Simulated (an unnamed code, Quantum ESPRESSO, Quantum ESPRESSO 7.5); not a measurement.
# Band edges of 1T-SbSeBr, 1 layer under strain

Wanted: deformation of the bands of 1T-SbSeBr, 1 layer, driven from Python.

Calculated with Quantum ESPRESSO 7.5; plane-wave DFT, PBE, GBRV ultrasoft pseudopotentials (geometry by the unnamed code with PAW datasets; geometry under PBE).

### 1. The starting structure

The cell holds 3 atoms: 1 Br, 1 Sb and 1 Se. Its edges and angles: a = 4.120 Å, b = 4.120 Å, c = 17.907 Å, α = 90.0°, β = 90.0°, γ = 120.0°. It derives from SbSeBr. Vacuum lies along c.

This sheet is a model structure: its symmetry is held, and its stability is not tested here.

### 2. Geometry from the unnamed code

A relaxation in the unnamed code fixes the structure of this slab for the runs on it.

input.yaml

```yaml
crystal:
  lattice:
    - [4.12, 0.0, 0.0]
    - [-2.06, 3.5680246636, 0.0]
    - [0.0, 0.0, 17.9069006329]
  atoms:
    - { symbol: Br, position: [0.6666666667, 0.3333333333, 0.418832949] }
    - { symbol: Sb, position: [0.0, 0.0, 0.503345584] }
    - { symbol: Se, position: [0.3333333333, 0.6666666667, 0.581167051] }
kpoints:
  mp_grid: { grid: [12, 12, 1] }
hamiltonian:
  xc: pbe
scf:
  occupations: { method: fermi_dirac, width: 0.05 }
  convergence: { dr2_threshold: 1.0e-08 }
efield:
  axis: 3
  dipole_correction: true
  ramp_position: 0.97
  ramp_width: 0.04
relax:
  f_tol: 0.01
  cell: { fix: [c, alpha, beta] }
output:
  write_potential: true
  write_density: true
  volumetric_format: npy
```

The run is started by

```console
$ dft run input.yaml --threads 4 --pin off --max-ram 8192MiB --backend cpu --events-out ev --progress --plain --runs-dir out
```

Numbers of over 12 decimals in the logs are rounded to 6 here.

Output:

```text
Warning: relax.cell: scf.convergence.dr2_threshold = 1e-8 eV is looser than the 3e-10 eV advised for a relaxation that steers and ends on the stress (1e-10 eV for each atom of the cell: 3). What an SCF threshold leaves in a stress goes as its square root, and in the free energy as the threshold itself, and one threshold admits the most on a small cell: [figures from the program's tests cut] Set scf.convergence.dr2_threshold to 3e-10 eV or tighter. The threshold is an SCF's pass mark: one that does not reach it within its budget of iterations ends unconverged, or closes short of it on a stop that the run arms, and scf.convergence.dr2_threshold's page says what that costs each kind of run
Engine: dft, aarch64-unknown-linux-gnu
Pseudopotentials: kind: paw
Pseudopotential: Br, paw, valence charge 7, recommended cutoff 420 eV (normal), Br.paw
Pseudopotential: Sb, paw, valence charge 15, recommended cutoff 420 eV (normal), Sb.paw
Pseudopotential: Se, paw, valence charge 16, recommended cutoff 420 eV (normal), Se.paw
Functional definition: PBE
  parameter kappa = 0.804
  parameter beta = 0.066725
  exchange = pbe_x(kappa = kappa, mu = beta*pi^2/3)
  correlation = pbe_c(beta = beta)
Crystal: 3 atoms, lattice volume = 263.236 Å³
Basis set: ecut = 420 eV, 5075 PW (Γ), exchange–correlation on 60×60×240 points (8 copies of the dense FFT grid, shifted against one another)
Bands: 23, of which v1, the nominal top of the filled ones, is band 19 counted from 1 (18 counted from 0)
Symmetry: 6 space group operations
Space group: P3m1 (ITA 156), of the structure as read, at distance tolerance 6.4e-5 Å
k-points: 19 of 144 (time reversal used)
Non-local potential: Br, projectors of the file, l = 0: 2, l = 1: 2, l = 2: 2
Non-local potential: Sb, projectors of the file, l = 0: 2, l = 1: 2, l = 2: 2, l = 3: 2
Non-local potential: Se, projectors of the file, l = 0: 2, l = 1: 2, l = 2: 3, l = 3: 1
PAW form: soft (Blöchl's): semilocal exchange-correlation on the pseudo side does not see the compensation charge
PAW one-centre angular grid: Br, 110 points (default); XC on 64 Gauss nodes
PAW one-centre angular grid: Sb, 590 points (default); XC on 64 Gauss nodes
PAW one-centre angular grid: Se, 590 points (default); XC on 64 Gauss nodes
Initial density: superposition of atomic densities (neutral atoms: chi_scale 0, normalization atom), corrected by the library's trained network
Initial wavefunctions: pseudopotential atomic-orbital guess
Functional: x = pbe(κ = 0.804, μ = 0.219515), c = pbe(β = 0.066725)
SCF iter   1: F=—  HF=-14737.680406 eV  |F-HF|=—  |Δ(HF+E_count)|=         —  Δρ=9.58e-4  dr2=4.75e-3  ethr=1.77e-3  p=-0.009 e·Å  D=-6.08e-3 V/Å  ΔV_dip=0.11 eV  dr2_dipole=4.24e-4  V_vac-E_F(+/−)=5.38/5.27 eV  ⟨swp⟩=8.2  Hψ=2383  notcnv=0
efield: sawtooth ramp at fractional position 0.9700 (set: `efield.ramp_position`, or a place that a band, a saddle search or an elastic batch's reference lends), width 0.0400; the density the first Hamiltonian is built on has a dipole p = -0.009 e·Å; the dipole correction subtracts the counter field D = -6.08e-3 V/Å, which shifts the + side's vacuum level by +0.11 eV against the − side's; the planar-averaged density in the ramp window peaks in size at 8.2e-6 e/Å³
preconditioner: auto → Resta (q_TF=auto, 1.976 Å⁻¹)  ε∞=2.0  [insulator: Δε(μ)=0.602 eV  Ē_g=9.573 eV  σ=0.050 eV  W_gap=0.99  n_scr=40 (ndim 8)  ℏωp=9.7 eV  f_vac=0.653  D(μ)=0.00/eV (n_scr^D=0)  ε∞_Penn≈2.0  vacuum switching on, ρ_ref=6.6e-3 e/Å³]
SCF iter   2: F=—  HF=-14737.681628 eV  |F-HF|=—  |Δ(HF+E_count)|=   1.22e-3  Δρ=5.91e-4  dr2=1.43e-3  ethr=1.25e-5  p=-0.018 e·Å  D=-1.26e-2 V/Å  ΔV_dip=0.23 eV  dr2_dipole=2.10e-5  V_vac-E_F(+/−)=5.49/5.26 eV  ⟨swp⟩=2.2  Hψ=935  notcnv=0
SCF iter   3: F=—  HF=-14737.682111 eV  |F-HF|=—  |Δ(HF+E_count)|=   4.83e-4  Δρ=3.27e-4  dr2=1.49e-3  ethr=3.77e-6  p=-0.017 e·Å  D=-1.14e-2 V/Å  ΔV_dip=0.20 eV  dr2_dipole=4.23e-4  V_vac-E_F(+/−)=5.48/5.27 eV  ⟨swp⟩=2.9  Hψ=734  notcnv=0
SCF iter   4: F=—  HF=-14737.682167 eV  |F-HF|=—  |Δ(HF+E_count)|=   5.59e-5  Δρ=2.09e-4  dr2=5.38e-4  ethr=3.77e-6  p=-0.022 e·Å  D=-1.54e-2 V/Å  ΔV_dip=0.28 eV  dr2_dipole=1.10e-4  V_vac-E_F(+/−)=5.52/5.24 eV  ⟨swp⟩=1.9  Hψ=527  notcnv=0
SCF iter   5: F=—  HF=-14737.682171 eV  |F-HF|=—  |Δ(HF+E_count)|=   4.18e-6  Δρ=8.04e-5  dr2=4.87e-5  ethr=1.42e-6  p=-0.021 e·Å  D=-1.47e-2 V/Å  ΔV_dip=0.26 eV  dr2_dipole=6.96e-6  V_vac-E_F(+/−)=5.52/5.25 eV  ⟨swp⟩=1.3  Hψ=475  notcnv=0
SCF iter   6: F=—  HF=-14737.682186 eV  |F-HF|=—  |Δ(HF+E_count)|=   1.45e-5  Δρ=2.32e-5  dr2=2.80e-6  ethr=1.28e-7  p=-0.021 e·Å  D=-1.47e-2 V/Å  ΔV_dip=0.26 eV  dr2_dipole=2.22e-7  V_vac-E_F(+/−)=5.52/5.26 eV  ⟨swp⟩=2.1  Hψ=501  notcnv=0
SCF iter   7: F=—  HF=-14737.682194 eV  |F-HF|=—  |Δ(HF+E_count)|=   8.53e-6  Δρ=4.11e-6  dr2=4.94e-8  ethr=7.38e-9  p=-0.021 e·Å  D=-1.47e-2 V/Å  ΔV_dip=0.26 eV  dr2_dipole=1.92e-10  V_vac-E_F(+/−)=5.52/5.26 eV  ⟨swp⟩=2.0  Hψ=598  notcnv=0
SCF iter   8: F=-14737.682195 eV  HF=-14737.682195 eV  |F-HF|=4.52e-9  |Δ(HF+E_count)|=   1.21e-7  Δρ=9.02e-7  dr2=2.84e-9  ethr=2.63e-11  p=-0.021 e·Å  D=-1.47e-2 V/Å  ΔV_dip=0.26 eV  dr2_dipole=5.82e-11  V_vac-E_F(+/−)=5.52/5.26 eV  ⟨swp⟩=9.9  Hψ=3023  notcnv=0
SCF 1 converged in 8 iterations: F = -14737.682195 eV  dr2 = 2.84e-9
  greatest PAW one-centre occupation: 1.000 electrons in one spin orbital (limit 2), on the Se atom at site 2 (counted from 0), in its partial waves of l = 2
relax step   1: F+E_penalty+E_count = -14737.68219458 eV  Δ(F+E_penalty+E_count) = +0.000e0 eV  max|allowed force component| = 1.767e0 eV/Å  Δτ_max = 0.0000 Å  P = +2.026 GPa  Ω = 263.236 Å³  fix = [c, alpha, beta]  reactions: c +2.473 GPa  (8 SCF iters, accepted)
Crystal: 3 atoms, lattice volume = 266.467 Å³
Basis set: ecut = 420 eV, 5123 PW (Γ), exchange–correlation on 60×60×240 points (8 copies of the dense FFT grid, shifted against one another)
Initial density: handed on by an earlier stage of this run
Initial wavefunctions: those handed on with the density
iter 1 solved again at ethr=5.13e-4 eV; its pass at ethr=3.10e-3 eV (dr2=1.95e-1 eV) is discarded
SCF iter   1: F=—  HF=-14738.045734 eV  |F-HF|=—  |Δ(HF+E_count)|=         —  Δρ=3.58e-3  dr2=2.14e-1  ethr=5.13e-4  p=-0.022 e·Å  D=-1.47e-2 V/Å  ΔV_dip=0.26 eV  dr2_dipole=5.85e-2  V_vac-E_F(+/−)=5.47/5.21 eV  ⟨swp⟩=1.3  Hψ=2564  notcnv=0
[...]
SCF iter   8: F=-14738.032067 eV  HF=-14738.032067 eV  |F-HF|=9.62e-9  |Δ(HF+E_count)|=   6.65e-8  Δρ=1.53e-6  dr2=4.66e-9  ethr=2.63e-11  p=0.045 e·Å  D=3.06e-2 V/Å  ΔV_dip=-0.55 eV  dr2_dipole=1.51e-12  V_vac-E_F(+/−)=5.18/5.73 eV  ⟨swp⟩=10.1  Hψ=2826  notcnv=0
SCF 3 converged in 8 iterations: F = -14738.032067 eV  dr2 = 4.66e-9
relax step   3: F+E_penalty+E_count = -14738.03206705 eV  Δ(F+E_penalty+E_count) = -1.830e-2 eV  max|allowed force component| = 1.896e-1 eV/Å  Δτ_max = 0.1120 Å  P = -0.454 GPa  Ω = 264.621 Å³  energy of the carried Pulay correction = -5.902e-5 eV  fix = [c, alpha, beta]  reactions: c -0.359 GPa  (8 SCF iters, accepted)
[...]
relax step   4: F+E_penalty+E_count = -14738.04300096 eV  Δ(F+E_penalty+E_count) = -1.093e-2 eV  max|allowed force component| = 5.373e-2 eV/Å  Δτ_max = 0.0199 Å  P = -0.135 GPa  Ω = 260.924 Å³  energy of the carried Pulay correction = +9.923e-5 eV  fix = [c, alpha, beta]  reactions: c -0.055 GPa  (7 SCF iters, accepted)
[...]
relax step   5: F+E_penalty+E_count = -14738.04462254 eV  Δ(F+E_penalty+E_count) = -1.622e-3 eV  max|allowed force component| = 1.664e-2 eV/Å  Δτ_max = 0.0045 Å  P = -0.001 GPa  Ω = 258.303 Å³  energy of the carried Pulay correction = +2.128e-4 eV  fix = [c, alpha, beta]  reactions: c +0.019 GPa  (7 SCF iters, accepted)
[...]
relax step   6: F+E_penalty+E_count = -14738.04469736 eV  Δ(F+E_penalty+E_count) = -7.482e-5 eV  max|allowed force component| = 1.783e-3 eV/Å  Δτ_max = 0.0037 Å  P = +0.002 GPa  Ω = 257.887 Å³  energy of the carried Pulay correction = +2.309e-4 eV  fix = [c, alpha, beta]  reactions: c +0.003 GPa  (6 SCF iters, accepted)
Initial wavefunctions: pseudopotential atomic-orbital guess (no wavefunctions were taken with the density)
iter 1 solved again at ethr=1.65e-6 eV; its pass at ethr=3.10e-3 eV (dr2=6.28e-4 eV) is discarded
SCF iter   1: F=—  HF=-14738.044479 eV  |F-HF|=—  |Δ(HF+E_count)|=         —  Δρ=8.35e-6  dr2=3.03e-8  ethr=1.65e-6  p=0.039 e·Å  D=2.71e-2 V/Å  ΔV_dip=-0.49 eV  dr2_dipole=9.03e-12  V_vac-E_F(+/−)=5.10/5.58 eV  ⟨swp⟩=3.0  Hψ=3419  notcnv=0
efield: sawtooth ramp at fractional position 0.9700 (set: `efield.ramp_position`, or a place that a band, a saddle search or an elastic batch's reference lends), width 0.0400; the density the first Hamiltonian is built on has a dipole p = 0.039 e·Å; the dipole correction subtracts the counter field D = 2.71e-2 V/Å, which shifts the + side's vacuum level by -0.49 eV against the − side's; the planar-averaged density in the ramp window peaks in size at 7.3e-6 e/Å³
eigensolver tolerance schedule: the retry pair's looser diagonalisation over-reported the residual by 20691.50 of it (diagonalisation noise at an unbounded share of the residual, at the tolerance the schedule requests for it); recorded, not acted on — ethr = c·dr2/N_el stays at c = 1.0e-1
preconditioner: auto → Resta (q_TF=auto, 1.983 Å⁻¹)  ε∞=2.2  [insulator: Δε(μ)=1.223 eV  Ē_g=8.989 eV  σ=0.050 eV  W_gap=1.00  n_scr=40 (ndim 8)  ℏωp=9.8 eV  f_vac=0.627  D(μ)=0.00/eV (n_scr^D=0)  ε∞_Penn≈2.2  vacuum switching on, ρ_ref=5.9e-3 e/Å³]
SCF iter   2: F=—  HF=-14738.044486 eV  |F-HF|=—  |Δ(HF+E_count)|=   6.98e-6  Δρ=4.96e-6  dr2=1.32e-8  ethr=7.98e-11  p=0.039 e·Å  D=2.71e-2 V/Å  ΔV_dip=-0.49 eV  dr2_dipole=3.13e-10  V_vac-E_F(+/−)=5.10/5.58 eV  ⟨swp⟩=4.1  Hψ=1322  notcnv=0
SCF iter   3: F=—  HF=-14738.044486 eV  |F-HF|=—  |Δ(HF+E_count)|=   2.31e-8  Δρ=1.99e-6  dr2=1.14e-8  ethr=2.63e-11  p=0.039 e·Å  D=2.71e-2 V/Å  ΔV_dip=-0.49 eV  dr2_dipole=2.68e-9  V_vac-E_F(+/−)=5.10/5.58 eV  ⟨swp⟩=12.4  Hψ=3335  notcnv=0
SCF iter   4: F=—  HF=-14738.044487 eV  |F-HF|=—  |Δ(HF+E_count)|=   4.72e-9  Δρ=1.26e-6  dr2=1.65e-8  ethr=2.63e-11  p=0.039 e·Å  D=2.71e-2 V/Å  ΔV_dip=-0.49 eV  dr2_dipole=5.02e-9  V_vac-E_F(+/−)=5.10/5.58 eV  ⟨swp⟩=8.4  Hψ=2525  notcnv=0
SCF iter   5: F=-14738.044486 eV  HF=-14738.044486 eV  |F-HF|=5.06e-10  |Δ(HF+E_count)|=  9.70e-10  Δρ=4.61e-7  dr2=6.90e-10  ethr=2.63e-11  p=0.039 e·Å  D=2.71e-2 V/Å  ΔV_dip=-0.49 eV  dr2_dipole=1.66e-10  V_vac-E_F(+/−)=5.10/5.58 eV  ⟨swp⟩=7.0  Hψ=2341  notcnv=0
SCF 7 converged in 5 iterations: F = -14738.044486 eV  dr2 = 6.90e-10
relax step   7: F+E_penalty+E_count = -14738.04448650 eV  Δ(F+E_penalty+E_count) = +2.109e-4 eV  max|allowed force component| = 1.788e-3 eV/Å  Δτ_max = 0.0000 Å  P = +0.002 GPa  Ω = 257.887 Å³  fix = [c, alpha, beta]  reactions: c +0.003 GPa  stress off target by 9.11e-4 GPa on what of the cell is left free  SCF on the basis re-selected at this cell (its energy is not comparable with the rows above)  (5 SCF iters)
basis re-selected at this cell: Δ(F+E_penalty+E_count) = +2.109e-4 eV, ΔP = -0.000 GPa vs the last step (what re-selecting the basis moved, of the pressure what is left beyond the Pulay correction that the steps carried, after the strain that the cell walked since its last selection, with what the two solves' SCF thresholds leave and, on support functions, any second-order correction that the steps lacked; it is no m [...]
SCF converged after 5 iterations
Free energy (F): -14738.044486 eV
Harris-Foulkes:  -14738.044486 eV  (|F-HF|=5.06e-10)
Internal energy: -14738.044486 eV  (E = F + TS)
E sigma→0 (E₀):  -14738.044486 eV
Entropy (-TS):   -0.000000 eV (-0.000 meV/atom)
Fermi energy:    -1.202566 eV
Dipole field:    D = 0.027089 V/Å  (p = 0.038606 e·Å, saw-weighted, corrected)
Work function:   Φ+ = 5.0990 eV   Φ− = 5.5841 eV
Levels:          The Fermi level and band energies are counted from a zero that moves with the ramp; work functions are not
--- Per-component energies (eV) ---
  E_band       = -926.143549
  E_kinetic    = 455.356623
  E_local      = -19421.155124  (includes V_loc(G=0)·N_el)
  E_nonlocal   = -164.802826
  E_hartree    = 9391.908622
  E_xc         = -505.668663
  E_vxc        = -295.801665  (∫ρ·V_xc dr)
  E_paw        = -8731.001236  (= ΣΔE_a)
  E_vpaw       = -282.924752  (= ΣTr[D̂ρ^β])
  E_aug_tail   = -0.000595  (compensation charges beyond the density's cutoff)
  E_efield     = 0.000523  (sawtooth field / dipole correction)
  E_vefield    = -0.631808  (∫n·V_field dr)
  E_ewald      = 4237.318190
  E_smearing   = -0.000000  (= −TS)
  E_closure    = 0.000000  (closes the sum)
  Σ components = -14738.044486   (vs F -14738.044486, Δ=0.00e0)
--- Forces (eV/Å), atoms counted from 1 ---
  atom   1  Br     0.00000000    -0.00000000    -0.00178969
  atom   2  Sb    -0.00000000    -0.00000000     0.00070176
  atom   3  Se     0.00000000     0.00000000     0.00108378
  max |Σ_I F_I| component: 4.14e-6 eV/Å
--- Stress (GPa, compression-positive) ---
        0.000911       0.000000      -0.000000
        0.000000       0.000911      -0.000000
       -0.000000      -0.000000       0.003060
  P = ⅓ Tr σ = 0.0016 GPa (0.016 kbar)
--- Band table (eV; the first three rows and the last of 19) ---
  k-point 0: bands = [... 15 lower, -3.5098, -3.0264, -3.0264, -2.3246, -0.6645, 0.5026, 0.5026, 3.4428]
  k-point 1: bands = [... 15 lower, -3.6442, -3.2986, -3.0152, -2.0608, -0.3589, 0.4782, 0.6147, 3.5431]
  k-point 2: bands = [... 15 lower, -3.9335, -3.5193, -3.0375, -1.9003, -0.0371, 0.8273, 0.8821, 3.7582]
  k-point 18: bands = [... 15 lower, -5.4178, -3.6804, -3.4395, -2.2473, 1.1278, 1.5192, 2.0491, 5.4496]
--- Relaxed structure (6 steps of the walk, 6 accepted, 1 SCFs on fresh bases) ---
  F+E_penalty+E_count = -14738.04448650 eV   max|allowed force component| = 1.788e-3 eV/Å   (the final SCF, on the basis selected at the relaxed cell)
  cell:  # Å, volume = 257.8868 Å³
    - [4.077923, 0.0, 0]
    - [-2.038962, 3.531585, 0]
    - [0, 0, 17.9069006329]
  atoms:
    - { symbol: Br, position: [0.666667, 0.333333, 0.402350] }
    - { symbol: Sb, position: [2.438163987436116e-18, 0, 0.507721] }
    - { symbol: Se, position: [0.333333, 0.666667, 0.593274] }
```

Elapsed: 14 s, on 4 threads of Arm Neoverse V2, shared host; peak memory 0.61 GiB; 53 s of CPU time.

Relaxation path:

```csv
step,energy less that of the first step (eV),largest force component (eV/Å),pressure (GPa),volume (Å³)
1,0.0000,1.7666,2.03,263.24
2,-0.3316,0.4006,0.20,266.47
3,-0.3499,0.1896,-0.45,264.62
4,-0.3608,0.0537,-0.13,260.92
5,-0.3624,0.0166,0.00,258.30
6,-0.3625,0.0018,0.00,257.89
7*,-0.3623,0.0018,0.00,257.89
```

Relaxation steps marked * repeat the geometry before them on a plane-wave basis chosen anew for their cell, so energy and pressure can jump there.

| cell as run | before | after | change |
| --- | --- | --- | --- |
| a (Å) | 4.120 | 4.078 | -1.0 % |
| b (Å) | 4.120 | 4.078 | -1.0 % |

The atoms that moved most (Å, along periodic axes as changes of fractional coordinates times the final cell, across vacuum about the mean position):

| atom | dx | dy | dz | length |
| --- | --- | --- | --- | --- |
| Br1 | 0.000 | 0.000 | -0.295 | 0.295 |
| Se3 | 0.000 | 0.000 | 0.217 | 0.217 |
| Sb2 | 0.000 | 0.000 | 0.078 | 0.078 |

Final coordinates:

```
Br Sb Se
1.0
     4.07792    0.00000    0.00000
    -2.03896    3.53159    0.00000
     0.00000    0.00000   17.90690
Br Sb Se
1 1 1
Direct
  0.66667 0.33333 0.40235
  0.00000 0.00000 0.50772
  0.33333 0.66667 0.59327
```

This step gave:

| Item | Value |
| --- | --- |
| free energy | -14738.0445 eV |
| Fermi energy | -1.203 eV |
| gap by band count | 1.223 eV |
| symmetry operations | 6 |
| dipole along the normal | 0.03861 e·Å |
| vacuum level at the upper face over a Fermi level inside the gap | 5.099 eV |
| vacuum level at the lower face over a Fermi level inside the gap | 5.584 eV |

(Part 1 of 2 ends here.)

[Logs are printed without paths, hosts, clocks, repeated set-up lines and the standing remarks that a program may print on its own settings, such as how far it seeks lower states.]

[Hosts, paths, dates, database ids (printed as entryN), source tags and the programs' standing remarks are cut or masked in the printed files.]

[Maps of the electrostatic potential energy from the unnamed code leave out the sawtooth potential of an applied field or a dipole correction, so their vacuum need not be flat; planar profiles and work functions include it.]
